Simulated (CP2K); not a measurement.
Consider oxamide at its PBE geometry (Å).

```xyz
10

N     1.7666   -0.0958   -0.2666
C     0.5696   -0.4724    0.2389
O     0.3617   -1.4360    0.9871
C    -0.5696    0.4724   -0.2389
N    -1.7666    0.0958    0.2666
O    -0.3617    1.4360   -0.9871
H     1.7901    0.7183   -0.8750
H     2.6034   -0.6215   -0.0460
H    -1.7901   -0.7183    0.8750
H    -2.6034    0.6215    0.0460
```

Method: CP2K XAS_TDP, all-electron GAPW, PBEh(45%), aug-cc-pVDZ, TDA, GW2X-corrected core level, no relativity.

Where do the C K-edge lines lie, and how strong are they?

Leading lines: C2 289.38 eV. The leading line of an atom is its first one with 35 % of the strongest within 2.5 eV of its lowest line over the strength cut. Core ionisation energies at this level: C2 296.05 eV.

The first six lines of each atom with a strength over 0.0015:

```tsv
atom	energy (eV)	states	strength, one atom	above the computed threshold
C2 (bonded to C, N and O), 2 alike	289.38	1	0.0605	
	294.18	1	0.0018	
	294.46	1	0.0205	
	294.69	1	0.0037	
	295.42	1	0.0029	
	296.11	1	0.0016	yes
```

Lines are vertical, at one geometry, with no vibrational structure. GW2X ionisation energies and lines can be off by 1 to 2 eV either way, and a good line position may hide errors that cancel. These values hold no scalar relativity, about 0.1 eV for C 1s. Rydberg lines, and the discretised continuum above threshold, depend on the basis and the box.

Cost of the run (CP2K, core-level spectrum, PBEh(45%), all-electron, C2H4N2O2, 10 atoms, basis aug-cc-pVDZ): 21 s of wall time on 2 threads of Arm Neoverse V2, shared host.

[Banner, clock and machine lines of the logs are left out without a mark of their own.]

[Logs are printed without paths, hosts, clocks, repeated set-up lines and the standing remarks that a program may print on its own settings, such as how far it seeks lower states.]

[Hosts, paths, dates, database ids (printed as entryN), source tags and the programs' standing remarks are cut or masked in the printed files.]
